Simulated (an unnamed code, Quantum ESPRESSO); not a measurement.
# 2H-WOS, 1 layer against a metal electrode, part 2 of 4

How does the Fermi level of 2H-WOS, 1 layer move as charge is added against a counter-electrode?

Quantum ESPRESSO 7.5; plane-wave DFT, PBE, GBRV ultrasoft pseudopotentials; geometry by the unnamed code with PAW datasets.

So far: The structure; Geometry from the unnamed code.

### Step 3. Ground state: charge -0.0242 e

ESM with bc3 puts vacuum below and a metal electrode at the cell's upper end, z = c/2, which holds the counter charge and sets the zero of potential. tot_charge counts missing electrons, so a negative value adds electrons. The energies and forces that the log prints for charged cells are not used here.

Level of this step: plane-wave DFT, PBE, GBRV ultrasoft pseudopotentials (Quantum ESPRESSO 7.5).

File q0.in:

```
&control
  prefix = 'q0'
  outdir = './out'
  pseudo_dir = './pseudo'
  calculation = 'scf'
  tprnfor = .true.
/
&system
  ibrav = 0
  nat = 3
  ntyp = 3
  ecutwfc = 40
  ecutrho = 200
  occupations = 'smearing'
  smearing = 'fd'
  degauss = 0.004
  assume_isolated = 'esm'
  esm_bc = 'bc3'
  tot_charge = -0.0242
/
&electrons
  conv_thr = 1e-08
  mixing_beta = 0.4
  electron_maxstep = 120
  mixing_mode = 'local-TF'
/
ATOMIC_SPECIES
  S   32.0600  s_pbe_v1.4.uspp.F.UPF
  W   183.8400  w_pbe_v1.2.uspp.F.UPF
  O   15.9990  o_pbe_v1.2.uspp.F.UPF
CELL_PARAMETERS angstrom
  3.00625874220068 -0.00000000000000 -0.00000000000000
  -1.50312937110034 2.60349644109484 0.00000000000000
  -0.00000000000000 0.00000000000000 19.02220385800000
ATOMIC_POSITIONS crystal
  S   0.333333333333 0.666666666667 0.084115026948
  W   0.000000000000 -0.000000000000 0.170040716494
  O   0.333333333333 0.666666666667 0.231305838310
K_POINTS automatic
  36 36 1 0 0 0
```

Started as:

```
> OMP_NUM_THREADS=1 mpirun -n 4 pw.x -nk 4 -in q0.in > q0.out
```

Output:

```text
Program PWSCF v.7.5 starts
[citation notice left out]

     Parallel version (MPI & OpenMP), running on       4 processor cores
     Number of MPI processes:                 4
     Threads/MPI process:                     1

     MPI processes distributed on     1 nodes
[...]
Current dimensions of program PWSCF are:
     Max number of different atomic species (ntypx) = 10
     Max number of k-points (npk) =  40000
     Max angular momentum in pseudopotentials (lmaxx) =  4
     Message from routine setup:
     using ibrav=0 with symmetry is DISCOURAGED, use correct ibrav instead

     K-points division:     npool     =       4
     Subspace diagonalization in iterative solution of the eigenvalue problem:
     a serial algorithm will be used

     G-vector sticks info
     --------------------
     sticks:   dense  smooth     PW     G-vecs:    dense   smooth      PW
     Sum         439     361    109                47927    34441    5937

     Using Slab Decomposition

     bravais-lattice index     =            0
     lattice parameter (alat)  =       5.6810  a.u.
     unit-cell volume          =    1004.7101 (a.u.)^3
     number of atoms/cell      =            3
     number of atomic types    =            3
     number of electrons       =        26.02
     number of Kohn-Sham states=           17
     kinetic-energy cutoff     =      40.0000  Ry
     charge density cutoff     =     200.0000  Ry
     scf convergence threshold =      1.0E-08
     mixing beta               =       0.4000
     number of iterations used =            8  local-TF  mixing
     Exchange-correlation= SLA  PW   PBE  PBE
                           (   1   4   3   4   0   0   0)

     Effective Screening Medium Method
     =================================
     Boundary Conditions: Vacuum-Slab-Metal
     total charge in unit cell        =  -0.0242
     grid points for fit at edges     =        4

     celldm(1)=   5.681006  celldm(2)=   0.000000  celldm(3)=   0.000000
     celldm(4)=   0.000000  celldm(5)=   0.000000  celldm(6)=   0.000000

     crystal axes: (cart. coord. in units of alat)
               a(1) = (   1.000000  -0.000000  -0.000000 )
               a(2) = (  -0.500000   0.866025   0.000000 )
               a(3) = (  -0.000000   0.000000   6.327534 )

     reciprocal axes: (cart. coord. in units 2 pi/alat)
               b(1) = (  1.000000  0.577350  0.000000 )
               b(2) = (  0.000000  1.154701  0.000000 )
               b(3) = (  0.000000  0.000000  0.158039 )

     PseudoPot. # 1 for S  read from file:
     ./pseudo/s_pbe_v1.4.uspp.F.UPF
     Pseudo is Ultrasoft + core correction, Zval =  6.0
     Generated by new atomic code, or converted to UPF format
     Using radial grid of  907 points,  6 beta functions with:
                l(1) =   0
                l(2) =   0
                l(3) =   1
                l(4) =   1
                l(5) =   2
                l(6) =   2
     Q(r) pseudized with  8 coefficients,  rinner =    1.300   1.300   1.300
                                                       1.300   1.300

     PseudoPot. # 2 for W  read from file:
     ./pseudo/w_pbe_v1.2.uspp.F.UPF
     Pseudo is Ultrasoft + core correction, Zval = 14.0
     Generated by new atomic code, or converted to UPF format
     Using radial grid of  923 points,  8 beta functions with:
                l(1) =   0
                l(2) =   0
                l(3) =   0
                l(4) =   1
                l(5) =   1
                l(6) =   2
                l(7) =   2
                l(8) =   3
     Q(r) pseudized with  6 coefficients,  rinner =    1.350   1.350   1.350
                                                       1.350   1.350   1.350
                                                       1.350

     PseudoPot. # 3 for O  read from file:
     ./pseudo/o_pbe_v1.2.uspp.F.UPF
     Pseudo is Ultrasoft + core correction, Zval =  6.0
     Generated by new atomic code, or converted to UPF format
     Using radial grid of  737 points,  5 beta functions with:
                l(1) =   0
                l(2) =   0
                l(3) =   1
                l(4) =   1
                l(5) =   2
     Q(r) pseudized with  8 coefficients,  rinner =    0.900   0.900   0.900
                                                       0.900   0.900

     atomic species   valence    mass     pseudopotential
     S                 6.00    32.06000     S ( 1.00)
     W                14.00   183.84000     W ( 1.00)
     O                 6.00    15.99900     O ( 1.00)

      6 Sym. Ops. (no inversion) found

   Cartesian axes

     site n.     atom                  positions (alat units)
         1        S      tau(   1) = (  -0.0000000   0.5773503   0.5322407  )
         2        W      tau(   2) = (   0.0000000   0.0000000   1.0759384  )
         3        O      tau(   3) = (  -0.0000000   0.5773503   1.4635955  )

     number of k points=   127  Fermi-Dirac smearing, width (Ry)=  0.0040

     Number of k-points >= 100: set verbosity='high' to print them.

     Dense  grid:    47927 G-vectors     FFT dimensions: (  25,  25, 162)

     Smooth grid:    34441 G-vectors     FFT dimensions: (  24,  24, 150)

     Initial potential from superposition of free atoms

     starting charge      25.8996, renormalised to      26.0242

     negative rho (up, down):  6.209E-02 0.000E+00
     Starting wfcs are   21 randomized atomic wfcs

     Self-consistent Calculation

     iteration #  1     ecut=    40.00 Ry     beta= 0.40
     Davidson diagonalization with overlap
     ethr =  1.00E-02,  avg # of iterations =  2.0

     negative rho (up, down):  6.182E-02 0.000E+00

     total energy              =    -215.53441564 Ry
     estimated scf accuracy    <       0.59273826 Ry

     iteration #  2     ecut=    40.00 Ry     beta= 0.40
[...]
negative rho (up, down):  6.279E-02 0.000E+00

[...]
total energy              =    -215.54192150 Ry
     estimated scf accuracy    <       0.21837795 Ry

     iteration #  3     ecut=    40.00 Ry     beta= 0.40
[...]
negative rho (up, down):  6.336E-02 0.000E+00

[...]
total energy              =    -215.66242146 Ry
     estimated scf accuracy    <       0.08325917 Ry

     iteration #  4     ecut=    40.00 Ry     beta= 0.40
[...]
negative rho (up, down):  6.275E-02 0.000E+00

[...]
total energy              =    -215.69581829 Ry
     estimated scf accuracy    <       0.05220322 Ry

     iteration #  5     ecut=    40.00 Ry     beta= 0.40
[...]
negative rho (up, down):  6.578E-02 0.000E+00

[...]
total energy              =    -215.66123471 Ry
     estimated scf accuracy    <       0.09820918 Ry

     iteration #  6     ecut=    40.00 Ry     beta= 0.40
[...]
negative rho (up, down):  6.583E-02 0.000E+00

[...]
total energy              =    -215.66257062 Ry
     estimated scf accuracy    <       0.02033412 Ry

     iteration #  7     ecut=    40.00 Ry     beta= 0.40
[...]
negative rho (up, down):  6.586E-02 0.000E+00

[...]
total energy              =    -215.66918867 Ry
     estimated scf accuracy    <       0.00501981 Ry

     iteration #  8     ecut=    40.00 Ry     beta= 0.40
[...]
c_bands:  1 eigenvalues not converged
     c_bands:  1 eigenvalues not converged
     c_bands:  1 eigenvalues not converged
[...]
negative rho (up, down):  6.545E-02 0.000E+00

[...]
total energy              =    -215.67338548 Ry
     estimated scf accuracy    <       0.00224579 Ry

     iteration #  9     ecut=    40.00 Ry     beta= 0.40
[...]
c_bands:  1 eigenvalues not converged
[...]
negative rho (up, down):  6.358E-02 0.000E+00

[...]
total energy              =    -215.67641943 Ry
     estimated scf accuracy    <       0.00117297 Ry

     iteration # 10     ecut=    40.00 Ry     beta= 0.40
[...]
c_bands:  1 eigenvalues not converged
[...]
negative rho (up, down):  6.360E-02 0.000E+00

[...]
total energy              =    -215.67727175 Ry
     estimated scf accuracy    <       0.01139468 Ry

     iteration # 11     ecut=    40.00 Ry     beta= 0.40
[...]
negative rho (up, down):  6.363E-02 0.000E+00

[...]
total energy              =    -215.67664800 Ry
     estimated scf accuracy    <       0.00808402 Ry

     iteration # 12     ecut=    40.00 Ry     beta= 0.40
[...]
negative rho (up, down):  6.362E-02 0.000E+00

[...]
total energy              =    -215.67579356 Ry
     estimated scf accuracy    <       0.00672264 Ry

     iteration # 13     ecut=    40.00 Ry     beta= 0.40
[...]
negative rho (up, down):  6.376E-02 0.000E+00

[...]
total energy              =    -215.67319250 Ry
     estimated scf accuracy    <       0.00480242 Ry

     iteration # 14     ecut=    40.00 Ry     beta= 0.40
[...]
negative rho (up, down):  6.376E-02 0.000E+00

[...]
total energy              =    -215.67474747 Ry
     estimated scf accuracy    <       0.00022361 Ry

[...]
iteration # 19     ecut=    40.00 Ry     beta= 0.40
[...]
negative rho (up, down):  6.458E-02 0.000E+00

[...]
total energy              =    -215.67474633 Ry
     estimated scf accuracy    <       0.00000547 Ry

     iteration # 20     ecut=    40.00 Ry     beta= 0.40
[...]
c_bands:  1 eigenvalues not converged
     c_bands:  1 eigenvalues not converged
[...]
negative rho (up, down):  6.460E-02 0.000E+00

[...]
total energy              =    -215.67474737 Ry
     estimated scf accuracy    <       0.00000447 Ry

     iteration # 21     ecut=    40.00 Ry     beta= 0.40
[...]
negative rho (up, down):  6.460E-02 0.000E+00

[...]
total energy              =    -215.67474830 Ry
     estimated scf accuracy    <       0.00000120 Ry

     iteration # 22     ecut=    40.00 Ry     beta= 0.40
[...]
negative rho (up, down):  6.457E-02 0.000E+00

[...]
total energy              =    -215.67474902 Ry
     estimated scf accuracy    <       0.00000141 Ry

     iteration # 23     ecut=    40.00 Ry     beta= 0.40
[...]
negative rho (up, down):  6.456E-02 0.000E+00

[...]
total energy              =    -215.67474231 Ry
     estimated scf accuracy    <       0.00000028 Ry

     iteration # 24     ecut=    40.00 Ry     beta= 0.40
[...]
negative rho (up, down):  6.455E-02 0.000E+00

[...]
total energy              =    -215.67473555 Ry
     estimated scf accuracy    <       0.00000002 Ry

     iteration # 25     ecut=    40.00 Ry     beta= 0.40
[...]
negative rho (up, down):  6.455E-02 0.000E+00

[...]
total energy              =    -215.67472892 Ry
     estimated scf accuracy    <       0.00000005 Ry

     iteration # 26     ecut=    40.00 Ry     beta= 0.40
[...]
negative rho (up, down):  6.454E-02 0.000E+00

[...]
End of self-consistent calculation

     Number of k-points >= 100: set verbosity='high' to print the bands.

     the Fermi energy is    -2.2757 ev

!    total energy              =    -215.67472665 Ry
     estimated scf accuracy    <          8.0E-09 Ry
     smearing contrib. (-TS)   =      -0.00025762 Ry
     internal energy E=F+TS    =    -215.67446903 Ry

     The total energy is F=E-TS. E is the sum of the following terms:
     one-electron contribution =   -6663.97991429 Ry
     hartree contribution      =    3328.71690287 Ry
     xc contribution           =     -57.01039086 Ry
     ewald contribution        =    3176.59893325 Ry

     convergence has been achieved in  26 iterations

     negative rho (up, down):  6.454E-02 0.000E+00

     Forces acting on atoms (cartesian axes, Ry/au):

     atom    1 type  1   force =     0.00000000    0.00000000   -0.00146441
     atom    2 type  2   force =     0.00000000   -0.00000000   -0.00651558
     atom    3 type  3   force =     0.00000000   -0.00000000    0.00813744

     Total force =     0.010527     Total SCF correction =     0.000307

[...]
=------------------------------------------------------------------------------=
   JOB DONE.
=------------------------------------------------------------------------------=
[...]
```

Numbers from this step:

```
Fermi energy                                                   : -2.276 eV
vacuum line at the lower end of the cell, over the Fermi level : 3.234 eV
slope of the potential above                                   : -0.5595 eV/Å
vacuum line at the upper end of the cell, over the Fermi level : 2.275 eV
```

Electrostatic potential energy of an electron; zero at the Fermi level. Potential energy, planar mean against z:

```csv
z (Å),"potential energy, planar mean (eV)"
-9,3.23
-8,3.23
-7,3.23
-6,3.23
-5,3.23
-4,3.23
-3,3.23
-2,3.23
-1,3.22
0,2.88
1,-5.18
2,-12.8
3,-15.4
4,-11.3
5,1.59
6,4.15
7,3.68
8,3.12
9,2.56
```

Routines nest. By routine:

```csv
routine,calls
PWSCF,1
electrons,1
c_bands,26
cegterg,832
h_psi,5525
fftw,106562
vloc_psi,5525
sum_band,26
calbec,6485
mix_rho,26
add_vuspsi,5525
h_psi:calbec,5525
s_psi,5525
ffts,3128
```

The run needed 26 iterations to bring the estimated error under 1e-08 Ry.

Inside the slab this potential holds the local part of the pseudopotentials, which can be repulsive at the nuclei; only its value in the vacuum has a meaning of its own.

Gauss's law asks for a slope of 180.95 q/A = -0.559 eV/Å in the gap; the run gives -0.560.

### Step 4. Self-consistent run: charge -0.0121 e

The charge is stepped; where the run before has converged, its density is the start.

q1.in, as its differences from the input of step 3:

```diff
@@ -1,3 +1,3 @@
 &control
-  prefix = 'q0'
+  prefix = 'q1'
   outdir = './out'
@@ -18,3 +18,3 @@
   esm_bc = 'bc3'
-  tot_charge = -0.0242
+  tot_charge = -0.0121
 /
@@ -25,2 +25,3 @@
   mixing_mode = 'local-TF'
+  startingpot = 'file'
 /
```

Started as:

```
> cp -r out/q0.save out/q1.save
> OMP_NUM_THREADS=1 mpirun -n 4 pw.x -nk 4 -in q1.in > q1.out
```

Output:

```text
[banner, memory and clock lines left out]
Program PWSCF v.7.5 starts
[...]
Message from routine setup:
[...]
number of electrons       =        26.01
     number of Kohn-Sham states=           17
     kinetic-energy cutoff     =      40.0000  Ry
     charge density cutoff     =     200.0000  Ry
[...]
number of k points=   127  Fermi-Dirac smearing, width (Ry)=  0.0040
[...]
Dense  grid:    47927 G-vectors     FFT dimensions: (  25,  25, 162)
[...]
The initial density is read from file :
[...]
negative rho (up, down):  6.451E-02 0.000E+00
     Starting wfcs are   21 randomized atomic wfcs
[...]
negative rho (up, down):  6.449E-02 0.000E+00
[...]
estimated scf accuracy    <       0.00401247 Ry
[...]
negative rho (up, down):  6.444E-02 0.000E+00
[...]
estimated scf accuracy    <       0.00214807 Ry
[...]
negative rho (up, down):  6.436E-02 0.000E+00
[...]
estimated scf accuracy    <       0.00024391 Ry
[...]
negative rho (up, down):  6.434E-02 0.000E+00
[...]
estimated scf accuracy    <       0.00010182 Ry
[...]
negative rho (up, down):  6.427E-02 0.000E+00
[...]
estimated scf accuracy    <       0.00005462 Ry
[...]
negative rho (up, down):  6.428E-02 0.000E+00
[...]
estimated scf accuracy    <       0.00000724 Ry
[...]
negative rho (up, down):  6.430E-02 0.000E+00
[...]
estimated scf accuracy    <       0.00001851 Ry
[...]
negative rho (up, down):  6.437E-02 0.000E+00
[...]
estimated scf accuracy    <       0.00000204 Ry
[...]
negative rho (up, down):  6.442E-02 0.000E+00
[...]
estimated scf accuracy    <       0.00000184 Ry
[...]
negative rho (up, down):  6.451E-02 0.000E+00
[...]
estimated scf accuracy    <       0.00000093 Ry
[...]
negative rho (up, down):  6.449E-02 0.000E+00
[...]
estimated scf accuracy    <       0.00000036 Ry
[...]
negative rho (up, down):  6.453E-02 0.000E+00
[...]
estimated scf accuracy    <       0.00000036 Ry
[...]
negative rho (up, down):  6.454E-02 0.000E+00
[...]
estimated scf accuracy    <       0.00000003 Ry
[...]
negative rho (up, down):  6.454E-02 0.000E+00
[...]
estimated scf accuracy    <       0.00000003 Ry
[...]
negative rho (up, down):  6.454E-02 0.000E+00
[...]
estimated scf accuracy    <       0.00000002 Ry
[...]
negative rho (up, down):  6.454E-02 0.000E+00
[...]
estimated scf accuracy    <       0.00000001 Ry
[...]
negative rho (up, down):  6.454E-02 0.000E+00
[...]
estimated scf accuracy    <       0.00000001 Ry
[...]
negative rho (up, down):  6.455E-02 0.000E+00
[...]
estimated scf accuracy    <       0.00000001 Ry
[...]
negative rho (up, down):  6.455E-02 0.000E+00
[...]
the Fermi energy is    -3.6087 ev
!    total energy              =    -215.67210607 Ry
     estimated scf accuracy    <          6.8E-09 Ry
     smearing contrib. (-TS)   =      -0.00015532 Ry
     internal energy E=F+TS    =    -215.67195075 Ry
[...]
one-electron contribution =   -6661.53918591 Ry
     hartree contribution      =    3326.26901588 Ry
     xc contribution           =     -57.00071397 Ry
     ewald contribution        =    3176.59893325 Ry
     convergence has been achieved in  19 iterations
     negative rho (up, down):  6.455E-02 0.000E+00
[...]
Total force =     0.008046     Total SCF correction =     0.000518
[...]
```

Numbers from this step:

* Fermi energy: -3.609 eV
* vacuum line at the lower end of the cell, over the Fermi level: 3.277 eV
* slope of the potential above: -0.2798 eV/Å
* vacuum line at the upper end of the cell, over the Fermi level: 3.609 eV

The electrode's potential over the Fermi level goes from 2.275 to 3.609 eV, the far face's from 3.234 to 3.277 eV.

(Continued in part 3 of 4.)

[Logs are printed without paths, hosts, clocks, repeated set-up lines and the standing remarks that a program may print on its own settings, such as how far it seeks lower states.]

[Hosts, paths, dates, database ids (printed as entryN), source tags and the programs' standing remarks are cut or masked in the printed files.]

[Maps of the electrostatic potential energy from the unnamed code leave out the sawtooth potential of an applied field or a dipole correction, so their vacuum need not be flat; planar profiles and work functions include it.]
